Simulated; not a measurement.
# Sr on Ni(111): change of the work function

How does one ordered layer of Sr (fcc site) change the work function of Ni(111), and what dipole does each adsorbate carry?

Method: plane-wave DFT, RPBE, built-in PAW, in the first sound run; inputs show where later runs differ.

### Step 1. The structure

The cell holds 4 atoms: 4 Ni. Cell: a = 2.489 Å, b = 2.489 Å, c = 24.097 Å, α = 90.0°, β = 90.0°, γ = 60.0°. Vacuum lies along c.

### Step 2. The clean slab

The bare slab comes first, as the zero from which every change is counted. The two lowest layers are held at bulk places and the upper ones relax. The dipole correction removes the false field that a one-sided slab makes across the periodic vacuum, so each face gets a flat vacuum level of its own.

Contents of input.yaml:

```yaml
crystal:
  lattice:
    - [2.4890158698, 0.0, 0.0]
    - [1.2445079349, 2.1555509736, 0.0]
    - [0.0, 0.0, 24.0968188426]
  atoms:
    - { symbol: Ni, position: [0.0, 0.0, 0.3734932839], spin: 0.7 }
    - { symbol: Ni, position: [0.3333333333, 0.3333333333, 0.4578310946], spin: 0.7 }
    - { symbol: Ni, position: [0.6666666667, 0.6666666667, 0.5421689054], spin: 0.7 }
    - { symbol: Ni, position: [0.0, 0.0, 0.6265067161], spin: 0.7 }
magnetization:
  spin_polarized: true
kpoints:
  mp_grid: { grid: [14, 14, 1] }
hamiltonian:
  xc: rpbe
scf:
  occupations: { method: fermi_dirac, width: 0.1 }
  convergence: { dr2_threshold: 1.0e-08 }
efield:
  axis: 3
  dipole_correction: true
  ramp_position: 0.97
  ramp_width: 0.06
relax:
  f_tol: 0.02
  max_steps: 60
  constraints: [{ sites: [0, 1] }]
output:
  write_potential: true
  write_density: true
  volumetric_format: npy
```

Command:

```
$ dft run input.yaml --threads 8 --pin off --max-ram 12288MiB --backend cpu --events-out ev --progress --plain --runs-dir out
```

Numbers of over 12 decimals in the logs are rounded to 6 here.

What it wrote:

```text
Engine: dft, x86_64-unknown-linux-gnu
Pseudopotentials: kind: paw
Pseudopotential: Ni, paw, valence charge 18, recommended cutoff 420 eV (normal), Ni.paw
Functional definition: RPBE
  parameter kappa = 0.804
  parameter beta = 0.066725
  exchange = rpbe_x(kappa = kappa, mu = beta*pi^2/3)
  correlation = pbe_c(beta = beta)
Crystal: 4 atoms, lattice volume = 129.284 Å³
Basis set: ecut = 420 eV, 2439 PW (Γ), exchange–correlation on 36×36×324 points (8 copies of the dense FFT grid, shifted against one another)
Bands: 45, of which v1, the nominal top of the filled ones, is band 36 counted from 1 (35 counted from 0)
Symmetry: 6 space group operations
k-points: 24 of 196 (time reversal used)
Non-local potential: Ni, projectors of the file, l = 0: 3, l = 1: 2, l = 2: 3, l = 3: 1
PAW form: soft (Blöchl's): semilocal exchange-correlation on the pseudo side does not see the compensation charge
PAW frozen core: Ni, regenerated for the run's functional, and the local potential with it (the file was generated under x = pbe(κ = 0.804, μ = 0.219515), c = pbe(β = 0.066725))
PAW one-centre angular grid: Ni, 590 points (default); XC on 64 Gauss nodes
Initial density: superposition of atomic densities (neutral atoms: chi_scale 0, normalization atom)
Starting moments: Σ|m| = 2.8 μB on 4 of 4 sites
Initial wavefunctions: pseudopotential atomic-orbital guess
Functional: x = rpbe, c = pbe(β = 0.066725)
SCF iter   1: F=—  HF=-23374.024100 eV  |F-HF|=—  |Δ(HF+E_count)|=         —  Δρ=2.60e-2 (↑1.26e-2 ↓2.60e-2)  dr2=2.58e0  dr2_m=2.70e-1  M=2.983 μB ∫|m|=3.139 μB  β_m=1.00  ethr=3.10e-3  p=0.000 e·Å  D=5.13e-13 V/Å  ΔV_dip=-0.00 eV  dr2_dipole=2.48e-7  V_vac-E_F(+/−)=7.17/7.17 eV  ⟨swp⟩=11.3  Hψ=10967  notcnv=0  defer=15
Mixer restart at iter 1: flushing history
efield: sawtooth ramp at fractional position 0.9700 (set: `efield.ramp_position`, or a place that a band, a saddle search or an elastic batch's reference lends), width 0.0600; the density the first Hamiltonian is built on has a dipole p = 0.000 e·Å; the dipole correction subtracts the counter field D = 5.13e-13 V/Å, which shifts the + side's vacuum level by -0.00 eV against the − side's; the planar-averaged density in the ramp window peaks in size at 7.6e-6 e/Å³
preconditioner: auto → LDOS  [metal: Δε(μ)=0.026 eV  Ē_g=7.184 eV  σ=0.100 eV  W_gap=0.06  n_scr=18 (ndim 8)  ℏωp=20.7 eV  f_vac=0.604  D(μ)=8.00/eV (n_scr^D=102)]
spin=Collinear: LDOS preconditioning applied to the charge; magnetization (m = ρ↑ − ρ↓) channel mixes plain (no charge-response kernel on spin).
SCF iter   2: F=—  HF=-23374.801477 eV  |F-HF|=—  |Δ(HF+E_count)|=   7.77e-1  Δρ=1.19e-2 (↑1.19e-2 ↓9.24e-3)  dr2=4.78e-1  dr2_m=6.27e-3  M=2.920 μB ∫|m|=3.239 μB  β_m=0.33  ethr=3.10e-3  p=0.000 e·Å  D=1.73e-5 V/Å  ΔV_dip=-0.00 eV  dr2_dipole=7.81e-8  V_vac-E_F(+/−)=6.31/6.31 eV  ⟨swp⟩=2.8  Hψ=3626  notcnv=0  defer=42
density mixer auto → msr1: a metal under ldos (density of states about μ 3.81 of a free-electron gas's, 18 screened modes)
SCF iter   3: F=—  HF=-23376.209223 eV  |F-HF|=—  |Δ(HF+E_count)|=    1.41e0  Δρ=6.03e-3 (↑6.03e-3 ↓5.19e-3)  dr2=1.17e-1  dr2_m=4.13e-3  M=2.908 μB ∫|m|=3.266 μB  β_m=0.53  ethr=6.64e-4  p=0.000 e·Å  D=8.94e-6 V/Å  ΔV_dip=-0.00 eV  dr2_dipole=1.33e-8  V_vac-E_F(+/−)=5.83/5.83 eV  ⟨swp⟩=3.3  Hψ=3594  notcnv=0  defer=43
SCF iter   4: F=—  HF=-23377.610094 eV  |F-HF|=—  |Δ(HF+E_count)|=         —  Δρ=6.66e-3 (↑4.85e-3 ↓6.66e-3)  dr2=1.11e-1  dr2_m=2.18e-3  M=2.817 μB ∫|m|=3.242 μB  β_m=0.53  ethr=1.62e-4  p=0.000 e·Å  D=1.25e-5 V/Å  ΔV_dip=-0.00 eV  dr2_dipole=1.32e-8  V_vac-E_F(+/−)=5.28/5.28 eV  ⟨swp⟩=3.6  Hψ=4735  notcnv=0  defer=46
SCF iter   5: F=—  HF=-23377.873668 eV  |F-HF|=—  |Δ(HF+E_count)|=   2.64e-1  Δρ=4.43e-3 (↑1.44e-3 ↓4.43e-3)  dr2=2.94e-2  dr2_m=4.08e-3  M=2.738 μB ∫|m|=3.174 μB  β_m=0.76  ethr=1.55e-4  p=0.000 e·Å  D=4.70e-6 V/Å  ΔV_dip=-0.00 eV  dr2_dipole=2.38e-9  V_vac-E_F(+/−)=5.07/5.07 eV  ⟨swp⟩=2.5  Hψ=3477  notcnv=0  defer=48
SCF iter   6: F=—  HF=-23377.914375 eV  |F-HF|=—  |Δ(HF+E_count)|=   4.07e-2  Δρ=2.82e-3 (↑1.36e-3 ↓2.82e-3)  dr2=1.28e-2  dr2_m=1.13e-3  M=2.685 μB ∫|m|=3.124 μB  β_m=0.84  ethr=4.09e-5  p=0.000 e·Å  D=8.03e-6 V/Å  ΔV_dip=-0.00 eV  dr2_dipole=1.83e-8  V_vac-E_F(+/−)=4.98/4.98 eV  ⟨swp⟩=2.2  Hψ=3488  notcnv=0  defer=57
SCF iter   7: F=—  HF=-23377.914808 eV  |F-HF|=—  |Δ(HF+E_count)|=   4.33e-4  Δρ=2.32e-3 (↑1.59e-3 ↓2.32e-3)  dr2=1.14e-2  dr2_m=4.03e-4  M=2.680 μB ∫|m|=3.121 μB  β_m=0.68  ethr=1.77e-5  p=-0.000 e·Å  D=-1.20e-5 V/Å  ΔV_dip=0.00 eV  dr2_dipole=4.20e-8  V_vac-E_F(+/−)=4.88/4.88 eV  ⟨swp⟩=2.3  Hψ=4085  notcnv=0  defer=62
SCF iter   8: F=—  HF=-23377.913345 eV  |F-HF|=—  |Δ(HF+E_count)|=   1.46e-3  Δρ=5.88e-4 (↑2.58e-4 ↓5.88e-4)  dr2=4.54e-4  dr2_m=4.85e-5  M=2.681 μB ∫|m|=3.121 μB  β_m=0.73  ethr=1.59e-5  p=0.000 e·Å  D=1.85e-6 V/Å  ΔV_dip=-0.00 eV  dr2_dipole=3.20e-10  V_vac-E_F(+/−)=4.91/4.91 eV  ⟨swp⟩=2.1  Hψ=3202  notcnv=0  defer=58
SCF iter   9: F=—  HF=-23377.913354 eV  |F-HF|=—  |Δ(HF+E_count)|=   9.28e-6  Δρ=1.09e-4 (↑1.09e-4 ↓7.58e-5)  dr2=2.73e-5  dr2_m=6.81e-6  M=2.681 μB ∫|m|=3.123 μB  β_m=0.68  ethr=6.30e-7  p=-0.000 e·Å  D=-6.06e-6 V/Å  ΔV_dip=0.00 eV  dr2_dipole=1.42e-10  V_vac-E_F(+/−)=4.91/4.91 eV  ⟨swp⟩=3.2  Hψ=4763  notcnv=0  defer=58
SCF iter  10: F=—  HF=-23377.913349 eV  |F-HF|=—  |Δ(HF+E_count)|=   5.42e-6  Δρ=5.26e-5 (↑5.26e-5 ↓3.85e-5)  dr2=4.78e-6  dr2_m=7.39e-7  M=2.681 μB ∫|m|=3.124 μB  β_m=0.77  ethr=3.80e-8  p=0.000 e·Å  D=6.23e-6 V/Å  ΔV_dip=-0.00 eV  dr2_dipole=1.82e-9  V_vac-E_F(+/−)=4.90/4.90 eV  ⟨swp⟩=2.0  Hψ=3114  notcnv=0  defer=58
SCF iter  11: F=—  HF=-23377.913350 eV  |F-HF|=—  |Δ(HF+E_count)|=   9.33e-7  Δρ=2.69e-5 (↑2.31e-5 ↓2.69e-5)  dr2=1.35e-6  dr2_m=2.31e-7  M=2.681 μB ∫|m|=3.125 μB  β_m=0.76  ethr=6.63e-9  p=-0.000 e·Å  D=-1.02e-5 V/Å  ΔV_dip=0.00 eV  dr2_dipole=1.28e-8  V_vac-E_F(+/−)=4.90/4.90 eV  ⟨swp⟩=2.0  Hψ=2997  notcnv=0  defer=58
SCF iter  12: F=—  HF=-23377.913350 eV  |F-HF|=—  |Δ(HF+E_count)|=   5.73e-7  Δρ=2.00e-5 (↑1.53e-5 ↓2.00e-5)  dr2=9.37e-7  dr2_m=5.96e-8  M=2.681 μB ∫|m|=3.125 μB  β_m=0.59  ethr=1.88e-9  p=0.000 e·Å  D=1.29e-5 V/Å  ΔV_dip=-0.00 eV  dr2_dipole=5.01e-8  V_vac-E_F(+/−)=4.90/4.90 eV  ⟨swp⟩=2.1  Hψ=3855  notcnv=0  defer=58
[...]
SCF iter   4: F=—  HF=-23377.915353 eV  |F-HF|=—  |Δ(HF+E_count)|=   5.19e-5  Δρ=1.65e-4 (↑1.65e-4 ↓1.64e-4)  dr2=4.63e-5  dr2_m=8.64e-6  M=2.682 μB ∫|m|=3.128 μB  β_m=0.50  ethr=1.40e-7  p=-0.000 e·Å  D=-5.43e-4 V/Å  ΔV_dip=0.01 eV  dr2_dipole=2.60e-7  V_vac-E_F(+/−)=4.92/4.91 eV  ⟨swp⟩=2.1  Hψ=3232  notcnv=0  defer=62
SCF iter   5: F=—  HF=-23377.915379 eV  |F-HF|=—  |Δ(HF+E_count)|=   2.64e-5  Δρ=6.97e-5 (↑6.97e-5 ↓6.39e-5)  dr2=1.15e-5  dr2_m=2.06e-6  M=2.683 μB ∫|m|=3.129 μB  β_m=0.56  ethr=6.43e-8  p=-0.000 e·Å  D=-3.30e-4 V/Å  ΔV_dip=0.01 eV  dr2_dipole=5.80e-7  V_vac-E_F(+/−)=4.92/4.91 eV  ⟨swp⟩=2.5  Hψ=3589  notcnv=0  defer=62
SCF iter   6: F=—  HF=-23377.915386 eV  |F-HF|=—  |Δ(HF+E_count)|=   6.35e-6  Δρ=5.01e-5 (↑5.01e-5 ↓4.90e-5)  dr2=3.18e-6  dr2_m=1.77e-6  M=2.683 μB ∫|m|=3.130 μB  β_m=0.62  ethr=1.59e-8  p=-0.000 e·Å  D=-1.75e-4 V/Å  ΔV_dip=0.00 eV  dr2_dipole=9.95e-8  V_vac-E_F(+/−)=4.91/4.91 eV  ⟨swp⟩=2.0  Hψ=3161  notcnv=0  defer=62
SCF iter   7: F=—  HF=-23377.915389 eV  |F-HF|=—  |Δ(HF+E_count)|=   3.25e-6  Δρ=2.90e-5 (↑2.90e-5 ↓2.71e-5)  dr2=4.83e-6  dr2_m=4.93e-7  M=2.684 μB ∫|m|=3.130 μB  β_m=0.62  ethr=4.42e-9  p=-0.000 e·Å  D=-1.47e-4 V/Å  ΔV_dip=0.00 eV  dr2_dipole=1.38e-6  V_vac-E_F(+/−)=4.91/4.91 eV  ⟨swp⟩=3.2  Hψ=4882  notcnv=0  defer=62
SCF iter   8: F=—  HF=-23377.915389 eV  |F-HF|=—  |Δ(HF+E_count)|=   6.25e-7  Δρ=2.18e-5 (↑2.18e-5 ↓1.51e-5)  dr2=9.88e-7  dr2_m=5.60e-8  M=2.684 μB ∫|m|=3.131 μB  β_m=0.52  ethr=4.42e-9  p=-0.000 e·Å  D=-1.04e-4 V/Å  ΔV_dip=0.00 eV  dr2_dipole=2.08e-8  V_vac-E_F(+/−)=4.91/4.91 eV  ⟨swp⟩=2.1  Hψ=3247  notcnv=0  defer=62
SCF iter   9: F=—  HF=-23377.915389 eV  |F-HF|=—  |Δ(HF+E_count)|=   2.64e-7  Δρ=7.15e-6 (↑3.83e-6 ↓7.15e-6)  dr2=2.28e-8  dr2_m=3.04e-8  M=2.684 μB ∫|m|=3.131 μB  β_m=0.71  ethr=1.37e-9  p=-0.000 e·Å  D=-8.97e-5 V/Å  ΔV_dip=0.00 eV  dr2_dipole=1.53e-9  V_vac-E_F(+/−)=4.91/4.91 eV  ⟨swp⟩=2.0  Hψ=3100  notcnv=0  defer=62
SCF iter  10: F=—  HF=-23377.915389 eV  |F-HF|=—  |Δ(HF+E_count)|=   5.77e-8  Δρ=3.84e-6 (↑3.84e-6 ↓1.74e-6)  dr2=3.95e-8  dr2_m=3.50e-9  M=2.684 μB ∫|m|=3.131 μB  β_m=0.63  ethr=3.16e-11  p=-0.000 e·Å  D=-8.44e-5 V/Å  ΔV_dip=0.00 eV  dr2_dipole=3.82e-9  V_vac-E_F(+/−)=4.91/4.91 eV  ⟨swp⟩=3.0  Hψ=4720  notcnv=0  defer=62
SCF iter  11: F=—  HF=-23377.915389 eV  |F-HF|=—  |Δ(HF+E_count)|=  1.46e-10  Δρ=2.12e-6 (↑1.82e-6 ↓2.12e-6)  dr2=1.18e-8  dr2_m=1.69e-9  M=2.684 μB ∫|m|=3.131 μB  β_m=0.57  ethr=3.16e-11  p=-0.000 e·Å  D=-8.91e-5 V/Å  ΔV_dip=0.00 eV  dr2_dipole=9.92e-11  V_vac-E_F(+/−)=4.91/4.91 eV  ⟨swp⟩=2.1  Hψ=3730  notcnv=0  defer=62
SCF iter  12: F=—  HF=-23377.915389 eV  |F-HF|=—  |Δ(HF+E_count)|=   3.37e-9  Δρ=1.12e-6 (↑7.16e-7 ↓1.12e-6)  dr2=4.19e-9  dr2_m=3.72e-10  M=2.684 μB ∫|m|=3.131 μB  β_m=0.50  ethr=1.65e-11  p=-0.000 e·Å  D=-8.84e-5 V/Å  ΔV_dip=0.00 eV  dr2_dipole=7.83e-10  V_vac-E_F(+/−)=4.91/4.91 eV  ⟨swp⟩=2.0  Hψ=3097  notcnv=0  defer=62
SCF iter  13: F=—  HF=-23377.915389 eV  |F-HF|=—  |Δ(HF+E_count)|=  4.69e-10  Δρ=5.03e-7 (↑5.03e-7 ↓3.02e-7)  dr2=1.66e-9  dr2_m=1.37e-10  M=2.684 μB ∫|m|=3.131 μB  β_m=0.56  ethr=5.82e-12  p=-0.000 e·Å  D=-8.79e-5 V/Å  ΔV_dip=0.00 eV  dr2_dipole=6.59e-10  V_vac-E_F(+/−)=4.91/4.91 eV  ⟨swp⟩=2.0  Hψ=3075  notcnv=0  defer=62
SCF iter  14: F=—  HF=-23377.915389 eV  |F-HF|=—  |Δ(HF+E_count)|=  4.66e-10  Δρ=2.32e-6 (↑2.55e-7 ↓2.32e-6)  dr2=1.85e-8  dr2_m=1.34e-9  M=2.684 μB ∫|m|=3.131 μB  β_m=0.67  ethr=2.31e-12  p=-0.000 e·Å  D=-8.86e-5 V/Å  ΔV_dip=0.00 eV  dr2_dipole=4.30e-9  V_vac-E_F(+/−)=4.91/4.91 eV  ⟨swp⟩=1.6  Hψ=2386  notcnv=0  defer=62
SCF iter  15: F=-23377.915389 eV  HF=-23377.915389 eV  |F-HF|=5.13e-10  |Δ(HF+E_count)|=  7.57e-10  Δρ=2.36e-7 (↑2.09e-7 ↓2.36e-7)  dr2=4.19e-10  dr2_m=1.14e-11  M=2.684 μB ∫|m|=3.131 μB  ethr=2.31e-12  p=-0.000 e·Å  D=-9.05e-5 V/Å  ΔV_dip=0.00 eV  dr2_dipole=1.41e-10  V_vac-E_F(+/−)=4.91/4.91 eV  ⟨swp⟩=6.4  Hψ=12882  notcnv=0
SCF 3 converged in 15 iterations: F = -23377.915389 eV  dr2 = 4.19e-10
relax step   3: F+E_penalty+E_count = -23377.91538927 eV  Δ(F+E_penalty+E_count) = -7.240e-4 eV  max|allowed force component| = 2.764e-3 eV/Å  Δτ_max = 0.0193 Å  (15 SCF iters, accepted)
NSCF: frozen V_eff on 24 k-points
the band table was solved once a step of the walk had ended and its energy, with any forces and stress, was formed, with the checks that follow a solve (11274 applications of the Hamiltonian). They found nothing against the state; the energy, forces and stress were not computed again (output.eigenvalues in the input reference)
WARN: The output density's exchange-correlation potential varies sharply where the density is thin. Do not read a vacuum level from v_tot or v_xc, or from such a field of the output density. On a cell that repeats whose density bears no net charge and no dipole along the vacuum's axis use v_es (v_loc + v_h of the components); under efield.dipole_correction with no amplitude use v_es + v_field, which holds any externa [...]
SCF converged after 15 iterations
Magnetization: 2.6842 μB (37.3421 up, 34.6579 down)
Absolute magnetization: 3.1341 μB (∫|ρ↑−ρ↓|, with the PAW one-centre terms)
Spin contamination: 0.0460 ħ² per cell (⟨S²⟩ above its minimum at these occupations)
Per-site moments (μB) at R_I (Å): [(0.714726, 1.026719), (0.720122, 1.026719), (0.719981, 1.026719), (0.714520, 1.026719)]
Free energy (F): -23377.915389 eV
Harris-Foulkes:  -23377.915389 eV  (|F-HF|=5.13e-10)
Internal energy: -23377.682128 eV  (E = F + TS)
E sigma→0 (E₀):  -23377.798759 eV
Entropy (-TS):   -0.233261 eV (-58.315 meV/atom)
Fermi energy:    2.972043 eV
Dipole field:    D = -0.000071 V/Å  (p = -0.000050 e·Å, saw-weighted, corrected)
Work function:   Φ+ = 4.9087 eV   Φ− = 4.9070 eV
Levels:          The Fermi level and band energies are counted from a zero that moves with the ramp; work functions are not
--- Per-component energies (eV) ---
  E_band       = -2223.566384
  E_kinetic    = 1124.460324
  E_local      = -170861.618662  (includes V_loc(G=0)·N_el)
  E_nonlocal   = 2547.442854
  E_hartree    = 83753.360048
  E_xc         = -336.140803
  E_vxc        = -432.524806  (∫ρ·V_xc dr)
  E_paw        = -6544.498272  (= ΣΔE_a)
  E_vpaw       = -2108.047734  (= ΣTr[D̂ρ^β])
  E_aug_tail   = 0.002175  (compensation charges beyond the density's cutoff)
  E_efield     = 0.000000  (sawtooth field / dipole correction)
  E_vefield    = 0.000076  (∫n·V_field dr)
  E_ewald      = 66939.487588
  E_core_change = -0.177381  (= ΣΔE_core)
  E_smearing   = -0.233261  (= −TS)
  E_closure    = 0.000000  (closes the sum)
  Σ components = -23377.915389   (vs F -23377.915389, Δ=0.00e0)
--- Forces (eV/Å), atoms counted from 1 ---
  atom   1  Ni    -0.00000000    -0.00000000    -0.03523465
  atom   2  Ni    -0.00000000     0.00000000     0.03263962
  atom   3  Ni     0.00000000     0.00000000     0.00276389
  atom   4  Ni     0.00000000     0.00000000    -0.00017395
  max |Σ_I F_I| component: 5.10e-6 eV/Å
--- Band table (eV; the first three rows and the last of 48) ---
  k-point 0 ↑: bands = [... 32 lower, 1.6661, 1.8099, 1.8099, 2.1663, 2.1663, 2.2824, 2.3123, 2.3123, ... 5 higher]
  k-point 1 ↑: bands = [... 32 lower, 1.6213, 1.7205, 1.8195, 1.8885, 1.9947, 2.1645, 2.3150, 2.8302, ... 5 higher]
  k-point 2 ↑: bands = [... 32 lower, 1.4221, 1.5554, 1.6635, 1.8213, 2.1588, 2.2146, 2.3212, 3.5303, ... 5 higher]
  k-point 23 ↓: bands = [... 32 lower, 2.9117, 3.0143, 3.0754, 3.1146, 7.3482, 7.6901, 8.2273, 8.8318, ... 5 higher]
--- Relaxed structure (3 steps of the walk, 3 accepted, 0 SCFs on fresh bases) ---
  F+E_penalty+E_count = -23377.91538927 eV   max|allowed force component| = 2.764e-3 eV/Å
  atoms:
    - { symbol: Ni, position: [0.0, 0.0, 0.373493] }
    - { symbol: Ni, position: [0.333333, 0.333333, 0.4578310946] }
    - { symbol: Ni, position: [0.666667, 0.666667, 0.543276] }
    - { symbol: Ni, position: [0, 0.0, 0.627892] }
```

Run time: 12 s. Hardware: 8 threads of Intel Xeon 6975P-C (Granite Rapids), shared host; peak memory 0.75 GiB.

Step by step:

```csv
step,energy less that of the first step (eV),largest force component (eV/Å)
1,0.0000,0.0961
2,-0.0013,0.0607
3,-0.0020,0.0028
```

The run keeps the 6 symmetry operations that it works with, so distortions that break them were not tested.

The atoms that moved most (Å):

```csv
atom,dx,dy,dz,length
Ni4,0.000,0.000,0.033,0.033
Ni3,0.000,0.000,0.027,0.027
```

This step gave:

| Item | Value |
| --- | --- |
| energy at zero smearing | -23377.7988 eV |
| total moment | 2.684 μB |
| site moments | 0.7147, 0.7201, 0.7200, 0.7145 μB |
| work function, upper face | 4.909 eV |
| dipole along the normal | -5.05e-5 e·Å |

Running mean over 2.032 Å of the planar mean; the ramp of the sawtooth is left out. Table of electron's electrostatic potential energy less the Fermi level by z:

```csv
z (Å),electron's electrostatic potential energy less the Fermi level (eV)
3.0,4.91
3.5,4.91
4.0,4.91
4.5,4.91
5.0,4.90
5.5,4.89
6.0,4.85
6.5,4.71
7.0,4.22
7.5,2.07
8.0,-3.32
8.5,-8.49
9.0,-10.1
9.5,-10.3
10.0,-10.4
10.5,-10.4
11.0,-10.5
11.5,-10.3
12.0,-10.2
12.5,-10.3
13.0,-10.4
13.5,-10.4
14.0,-10.3
14.5,-10.3
15.0,-10.2
15.5,-9.22
16.0,-4.90
16.5,0.965
17.0,3.93
17.5,4.64
18.0,4.83
18.5,4.89
19.0,4.90
19.5,4.91
20.0,4.91
20.5,4.91
21.0,4.91
```

Site moment by atom:

```csv
atom,site moment (μB)
Ni1,0.715
Ni2,0.720
Ni3,0.720
Ni4,0.715
```

The relaxation took 3 steps and lowered the energy by 0.0020 eV; the largest force on the free atoms ends at 0.0028 eV/Å.

The work function of the upper face is 4.91 eV.

(Continued in part 2 of 5.)

[Logs are printed without paths, hosts, clocks, repeated set-up lines and the standing remarks that a program may print on its own settings, such as how far it seeks lower states.]

[Hosts, paths, dates, database ids (printed as entryN), source tags and the programs' standing remarks are cut or masked in the printed files.]

[Maps of the electrostatic potential energy from the program leave out the sawtooth potential of an applied field or a dipole correction, so their vacuum need not be flat; planar profiles and work functions include it.]
